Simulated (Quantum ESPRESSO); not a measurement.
# Carriers in Cd3HgTe4 (ordered alloy, x = 0.75, cubic ordering, run in its primitive cell, cell built by hand), part 3 of 7

Wanted: the gap, valleys, effective masses and constant-relaxation-time transport of Cd3HgTe4 (ordered alloy, x = 0.75, cubic ordering, run in its primitive cell, cell built by hand).

Quantum ESPRESSO 7.5; DFT PBEsol, scalar-relativistic, plane waves, GBRV ultrasoft pseudopotentials.

So far, gap on the ground-state mesh (eV): step 2 (a first look on a coarse mesh) 0.254; step 3 (relaxing the structure) 0.224. The relaxed cell has a = 6.502 Å (conventional setting).

The structure was built from a prototype and need not be the compound's stable phase.

### Step 4. Ground state

The self-consistent density of the unstrained cell, on which its band runs build.

Contents of scf.in:

```
&CONTROL
  calculation = 'scf'
  prefix      = 'x'
  outdir      = './tmp'
  pseudo_dir  = './pseudo'
  tprnfor     = .true.
  tstress     = .true.
/
&SYSTEM
  ibrav       = 0
  nat         = 8
  ntyp        = 3
  ecutwfc     = 40.0
  ecutrho     = 240.0
  occupations = 'smearing'
  smearing    = 'gaussian'
  degauss     = 0.002
/
&ELECTRONS
  conv_thr         = 1.0d-12
  mixing_beta      = 0.7
  electron_maxstep = 100
/
ATOMIC_SPECIES
 Cd    112.4140  Cd.upf
 Hg    200.5920  Hg.upf
 Te    127.6000  Te.upf
CELL_PARAMETERS angstrom
     6.501914432    0.000000000    0.000000000
     0.000000000    6.501914432    0.000000000
     0.000000000    0.000000000    6.501914432
ATOMIC_POSITIONS crystal
 Cd     0.000000000   0.000000000   0.500000000
 Cd     0.000000000   0.500000000   0.000000000
 Cd     0.500000000   0.000000000   0.000000000
 Hg     0.500000000   0.500000000   0.500000000
 Te     0.249214628   0.249214628   0.750785372
 Te     0.249214628   0.750785372   0.249214628
 Te     0.750785372   0.249214628   0.249214628
 Te     0.750785372   0.750785372   0.750785372
K_POINTS automatic
 6 6 6 0 0 0
```

Launch:

```bash
$ OMP_NUM_THREADS=1 mpirun -n 4 pw.x -nk 4 -in scf.in > scf.out
```

Log:

```text
[banner, memory and clock lines left out]
Program PWSCF v.7.5

     Message from routine setup:
     using ibrav=0 with symmetry is DISCOURAGED, use correct ibrav instead

     G-vector sticks info

     bravais-lattice index     =            0
     lattice parameter (alat)  =      12.2868  a.u.
     unit-cell volume          =    1854.8994 (a.u.)^3
     number of atoms/cell      =            8
     number of atomic types    =            3
     number of electrons       =        72.00
     number of Kohn-Sham states=           43
     kinetic-energy cutoff     =      40.0000  Ry
     charge density cutoff     =     240.0000  Ry
     scf convergence threshold =      1.0E-12
     mixing beta               =       0.7000
     number of iterations used =            8  plain     mixing
     Exchange-correlation= SLA  PW   PSX  PSC
                           (   1   4  10   8   0   0   0)

     celldm(1)=  12.286838  celldm(2)=   0.000000  celldm(3)=   0.000000
     celldm(4)=   0.000000  celldm(5)=   0.000000  celldm(6)=   0.000000

     crystal axes: (cart. coord. in units of alat)
               a(1) = (   1.000000   0.000000   0.000000 )
               a(2) = (   0.000000   1.000000   0.000000 )
               a(3) = (   0.000000   0.000000   1.000000 )

     reciprocal axes: (cart. coord. in units 2 pi/alat)
               b(1) = (  1.000000  0.000000  0.000000 )
               b(2) = (  0.000000  1.000000  0.000000 )
               b(3) = (  0.000000  0.000000  1.000000 )

     PseudoPot. # 1 for Cd read from file:
     ./pseudo/Cd.upf
     Pseudo is Ultrasoft + core correction, Zval = 12.0
     Using radial grid of  889 points,  6 beta functions with:
                l(1) =   0
                l(2) =   0
                l(3) =   1
                l(4) =   1
                l(5) =   2
                l(6) =   2
     Q(r) pseudized with  6 coefficients,  rinner =    1.000   1.000   1.000
                                                       1.000   1.000

     PseudoPot. # 2 for Hg read from file:
     ./pseudo/Hg.upf
     Pseudo is Ultrasoft + core correction, Zval = 12.0
     Using radial grid of  985 points,  6 beta functions with:
                l(1) =   0
                l(2) =   0
                l(3) =   1
                l(4) =   1
                l(5) =   2
                l(6) =   2
     Q(r) pseudized with  8 coefficients,  rinner =    2.000   2.000   2.000
                                                       2.000   2.000

     PseudoPot. # 3 for Te read from file:
     ./pseudo/Te.upf
     Pseudo is Ultrasoft + core correction, Zval =  6.0
     Using radial grid of  891 points,  5 beta functions with:
                l(1) =   0
                l(2) =   0
                l(3) =   1
                l(4) =   1
                l(5) =   2
     Q(r) pseudized with  6 coefficients,  rinner =    1.800   1.800   1.800
                                                       1.800   1.800

     atomic species   valence    mass     pseudopotential
     Cd               12.00   112.41400     Cd( 1.00)
     Hg               12.00   200.59200     Hg( 1.00)
     Te                6.00   127.60000     Te( 1.00)

     24 Sym. Ops. (no inversion) found

   Cartesian axes

     site n.     atom                  positions (alat units)
         1        Cd     tau(   1) = (   0.0000000   0.0000000   0.5000000  )
         2        Cd     tau(   2) = (   0.0000000   0.5000000   0.0000000  )
         3        Cd     tau(   3) = (   0.5000000   0.0000000   0.0000000  )
         4        Hg     tau(   4) = (   0.5000000   0.5000000   0.5000000  )
         5        Te     tau(   5) = (   0.2492146   0.2492146   0.7507854  )
         6        Te     tau(   6) = (   0.2492146   0.7507854   0.2492146  )
         7        Te     tau(   7) = (   0.7507854   0.2492146   0.2492146  )
         8        Te     tau(   8) = (   0.7507854   0.7507854   0.7507854  )

     number of k points=    20  Gaussian smearing, width (Ry)=  0.0020
                       cart. coord. in units 2pi/alat
        k(    1) = (   0.0000000   0.0000000   0.0000000), wk =   0.0092593
        k(    2) = (   0.0000000   0.0000000   0.1666667), wk =   0.0555556
        k(    3) = (   0.0000000   0.0000000   0.3333333), wk =   0.0555556
        k(    4) = (   0.0000000   0.0000000  -0.5000000), wk =   0.0277778
        k(    5) = (   0.0000000   0.1666667   0.1666667), wk =   0.1111111
        k(    6) = (   0.0000000   0.1666667   0.3333333), wk =   0.2222222
        k(    7) = (   0.0000000   0.1666667  -0.5000000), wk =   0.1111111
        k(    8) = (   0.0000000   0.3333333   0.3333333), wk =   0.1111111
        k(    9) = (   0.0000000   0.3333333  -0.5000000), wk =   0.1111111
        k(   10) = (   0.0000000  -0.5000000  -0.5000000), wk =   0.0277778
        k(   11) = (   0.1666667   0.1666667   0.1666667), wk =   0.0740741
        k(   12) = (   0.1666667   0.1666667   0.3333333), wk =   0.2222222
        k(   13) = (   0.1666667   0.1666667  -0.5000000), wk =   0.1111111
        k(   14) = (   0.1666667   0.3333333   0.3333333), wk =   0.2222222
        k(   15) = (   0.1666667   0.3333333  -0.5000000), wk =   0.2222222
        k(   16) = (   0.1666667  -0.5000000  -0.5000000), wk =   0.0555556
        k(   17) = (   0.3333333   0.3333333   0.3333333), wk =   0.0740741
        k(   18) = (   0.3333333   0.3333333  -0.5000000), wk =   0.1111111
        k(   19) = (   0.3333333  -0.5000000  -0.5000000), wk =   0.0555556
        k(   20) = (  -0.5000000  -0.5000000  -0.5000000), wk =   0.0092593

     Dense  grid:   116489 G-vectors     FFT dimensions: (  64,  64,  64)

     Smooth grid:    63317 G-vectors     FFT dimensions: (  50,  50,  50)

     Initial potential from superposition of free atoms

     starting charge      70.4990, renormalised to      72.0000

     negative rho (up, down):  5.817E-02 0.000E+00
     Starting wfcs are   52 randomized atomic wfcs

     per-process dynamical memory:   104.7 Mb

     Self-consistent Calculation

     iteration #  1     ecut=    40.00 Ry     beta= 0.70
     Davidson diagonalization with overlap
     ethr =  1.00E-02,  avg # of iterations =  3.0

     Threshold (ethr) on eigenvalues was too large:
     Diagonalizing with lowered threshold

     Davidson diagonalization with overlap
     ethr =  9.98E-04,  avg # of iterations =  1.4

     negative rho (up, down):  5.807E-02 0.000E+00

     total energy              =    -556.50320310 Ry
     estimated scf accuracy    <       0.71826124 Ry

     iteration #  2     ecut=    40.00 Ry     beta= 0.70
     Davidson diagonalization with overlap
[...]
ethr =  5.03E-09,  avg # of iterations =  6.2

     negative rho (up, down):  5.969E-02 0.000E+00

     total energy              =    -556.90009954 Ry
     estimated scf accuracy    <       0.00000134 Ry

     iteration #  8     ecut=    40.00 Ry     beta= 0.70
     Davidson diagonalization with overlap
     ethr =  1.86E-09,  avg # of iterations =  2.1

     negative rho (up, down):  5.970E-02 0.000E+00

     total energy              =    -556.90009994 Ry
     estimated scf accuracy    <       0.00000010 Ry

     iteration #  9     ecut=    40.00 Ry     beta= 0.70
     Davidson diagonalization with overlap
     ethr =  1.34E-10,  avg # of iterations =  4.7

     negative rho (up, down):  5.970E-02 0.000E+00

     total energy              =    -556.90009997 Ry
     estimated scf accuracy    <          9.2E-09 Ry

     iteration # 10     ecut=    40.00 Ry     beta= 0.70
     Davidson diagonalization with overlap
     ethr =  1.28E-11,  avg # of iterations =  5.1

     negative rho (up, down):  5.970E-02 0.000E+00

     total energy              =    -556.90009998 Ry
     estimated scf accuracy    <          3.1E-10 Ry

     iteration # 11     ecut=    40.00 Ry     beta= 0.70
     Davidson diagonalization with overlap
     ethr =  4.26E-13,  avg # of iterations =  6.9

     negative rho (up, down):  5.970E-02 0.000E+00

     total energy              =    -556.90009998 Ry
     estimated scf accuracy    <          1.1E-11 Ry

     iteration # 12     ecut=    40.00 Ry     beta= 0.70
     Davidson diagonalization with overlap
     ethr =  1.00E-13,  avg # of iterations =  1.6

     negative rho (up, down):  5.970E-02 0.000E+00

     total energy              =    -556.90009998 Ry
     estimated scf accuracy    <          2.2E-12 Ry

     iteration # 13     ecut=    40.00 Ry     beta= 0.70
     Davidson diagonalization with overlap
     ethr =  1.00E-13,  avg # of iterations =  1.0

     negative rho (up, down):  5.970E-02 0.000E+00

     End of self-consistent calculation

          k = 0.0000 0.0000 0.0000 (  7881 PWs)   bands (ev):

    -6.2451  -5.6580  -5.6580  -5.6580  -3.1313  -3.1313  -3.1313  -3.0280
    -3.0124  -3.0124  -3.0124  -2.9771  -2.9771  -2.9004  -2.9004  -2.8771
    -2.6543  -2.6543  -2.6543  -1.3592  -1.3592  -1.3253  -1.3253  -1.3253
     0.0762   0.7569   0.7569   3.1410   3.1410   3.1410   3.1949   3.1949
     3.1949   5.1228   5.1228   5.1228   5.3469   7.1245   7.5972   7.5972
     7.5972   7.7109   7.7109

          k = 0.0000 0.0000 0.1667 (  7941 PWs)   bands (ev):

    -6.2069  -5.6967  -5.6584  -5.6584  -3.1263  -3.1263  -3.1196  -3.0243
    -3.0243  -3.0184  -3.0183  -2.9767  -2.9652  -2.9065  -2.9002  -2.8813
    -2.7070  -2.6477  -2.6477  -1.4063  -1.3544  -1.3332  -1.3158  -1.3158
     0.1639   0.7666   0.9413   3.0457   3.0676   3.0676   3.0685   3.2702
     3.2702   4.2031   4.9340   4.9340   6.2661   7.3142   7.6775   7.9245
     7.9249   7.9249   7.9949

          k = 0.0000 0.0000 0.3333 (  7893 PWs)   bands (ev):

    -6.1020  -5.8028  -5.6591  -5.6591  -3.1121  -3.1121  -3.0815  -3.0507
    -3.0507  -3.0254  -2.9963  -2.9788  -2.9423  -2.9212  -2.9008  -2.8926
    -2.8228  -2.6358  -2.6358  -1.4846  -1.3446  -1.3327  -1.2958  -1.2958
     0.2761   0.7876   1.4851   2.8330   2.8680   2.8923   2.8923   3.2378
     3.5509   3.5509   4.4914   4.4914   7.1200   7.6053   8.0324   8.4589
     8.6505   8.6828   8.7865

          k = 0.0000 0.0000-0.5000 (  7920 PWs)   bands (ev):

    -5.9803  -5.9253  -5.6594  -5.6594  -3.0984  -3.0984  -3.0701  -3.0701
[...]
8.9517   9.1785   9.6839

          k = 0.0000 0.1667 0.1667 (  7947 PWs)   bands (ev):

[...]
8.0579   8.1456   8.5810

          k = 0.0000 0.1667 0.3333 (  7926 PWs)   bands (ev):

[...]
8.5754   8.8855   8.9626

          k = 0.0000 0.1667-0.5000 (  7928 PWs)   bands (ev):

[...]
8.6844   8.8605   9.8190

          k = 0.0000 0.3333 0.3333 (  7914 PWs)   bands (ev):

[...]
9.1106   9.1337   9.6261

          k = 0.0000 0.3333-0.5000 (  7910 PWs)   bands (ev):

[...]
9.3884   9.4878  10.0247

          k = 0.0000-0.5000-0.5000 (  7884 PWs)   bands (ev):

[...]
10.1006  10.1229  10.1251

          k = 0.1667 0.1667 0.1667 (  7967 PWs)   bands (ev):

[...]
8.5263   8.6946   8.6946

          k = 0.1667 0.1667 0.3333 (  7918 PWs)   bands (ev):

[...]
8.7890   9.3052   9.4320

          k = 0.1667 0.1667-0.5000 (  7900 PWs)   bands (ev):

[...]
8.9598   9.0069   9.6092

          k = 0.1667 0.3333 0.3333 (  7920 PWs)   bands (ev):

[...]
9.4183   9.4310   9.7962

          k = 0.1667 0.3333-0.5000 (  7922 PWs)   bands (ev):

[...]
9.6078   9.6624   9.7047

          k = 0.1667-0.5000-0.5000 (  7908 PWs)   bands (ev):

[...]
9.8835   9.8970   9.8970

          k = 0.3333 0.3333 0.3333 (  7922 PWs)   bands (ev):

[...]
9.6515   9.6662   9.6662

          k = 0.3333 0.3333-0.5000 (  7924 PWs)   bands (ev):

[...]
9.7203   9.7508   9.8738

          k = 0.3333-0.5000-0.5000 (  7940 PWs)   bands (ev):

[...]
-2.7859  -2.7859  -2.6240  -1.3635  -1.3635  -1.3567  -1.3114  -1.3107
     0.1415   0.7186   0.7324   0.7324   3.8984   3.8984   3.9016   3.9452
     4.2110   4.2685   4.3544   4.3544   6.4041   7.1118   7.1118   7.1237
     9.9906   9.9908  10.0243

          k =-0.5000-0.5000-0.5000 (  8024 PWs)   bands (ev):

    -5.8457  -5.7840  -5.7840  -5.7840  -3.1150  -3.1150  -3.1150  -3.0905
    -3.0905  -2.9497  -2.9497  -2.9497  -2.9026  -2.9026  -2.9026  -2.7786
    -2.7786  -2.7786  -2.6009  -1.3372  -1.3372  -1.3372  -1.3088  -1.3088
     0.0059   0.5796   0.5796   0.5796   4.2273   4.2273   4.2273   4.2632
     4.2632   4.3950   4.3950   4.3950   5.9436   6.7476   6.7476   6.7476
    10.1250  10.1251  10.1256

     the Fermi energy is     5.2357 ev

!    total energy              =    -556.90009998 Ry
     estimated scf accuracy    <          3.2E-14 Ry
     smearing contrib. (-TS)   =      -0.00000000 Ry
     internal energy E=F+TS    =    -556.90009998 Ry

     The total energy is F=E-TS. E is the sum of the following terms:
     one-electron contribution =    -174.18428583 Ry
     hartree contribution      =     136.79311119 Ry
     xc contribution           =    -213.24640127 Ry
     ewald contribution        =    -306.26252406 Ry

     convergence has been achieved in  13 iterations

     negative rho (up, down):  5.970E-02 0.000E+00

     Forces acting on atoms (cartesian axes, Ry/au):

     atom    1 type  1   force =     0.00000000    0.00000000    0.00000000
     atom    2 type  1   force =     0.00000000    0.00000000    0.00000000
     atom    3 type  1   force =     0.00000000    0.00000000    0.00000000
     atom    4 type  2   force =     0.00000000    0.00000000    0.00000000
     atom    5 type  3   force =    -0.00000030   -0.00000030    0.00000030
     atom    6 type  3   force =    -0.00000030    0.00000030   -0.00000030
     atom    7 type  3   force =     0.00000030   -0.00000030   -0.00000030
     atom    8 type  3   force =     0.00000030    0.00000030    0.00000030

     Total force =     0.000001     Total SCF correction =     0.000000
     SCF correction compared to forces is large: reduce conv_thr to get better values

     Computing stress (Cartesian axis) and pressure

     negative rho (up, down):  5.970E-02 0.000E+00
          total   stress  (Ry/bohr**3)                   (kbar)     P=        0.18
   0.00000119   0.00000000   0.00000000            0.18        0.00        0.00
   0.00000000   0.00000119   0.00000000            0.00        0.18        0.00
   0.00000000   0.00000000   0.00000119            0.00        0.00        0.18

     XML data file, charge density, pseudopotentials, collected wavefunctions
```

Elapsed: 29 s, on 4 MPI ranks of AMD EPYC 9R45, shared host; peak memory 0.26 GiB; 1.9 min of CPU time.

This step gave:

| Quantity | Value |
| --- | --- |
| pressure | 0.018 GPa |

The run ends at a pressure of 0.02 GPa.

(Continued in part 4 of 7.)

[Launcher and loader lines and one remark on files are left out of these logs.]

[Logs are printed without paths, hosts, clocks, repeated set-up lines and the standing remarks that a program may print on its own settings, such as how far it seeks lower states.]

[Hosts, paths, dates, database ids (printed as entryN), source tags and the programs' standing remarks are cut or masked in the printed files.]
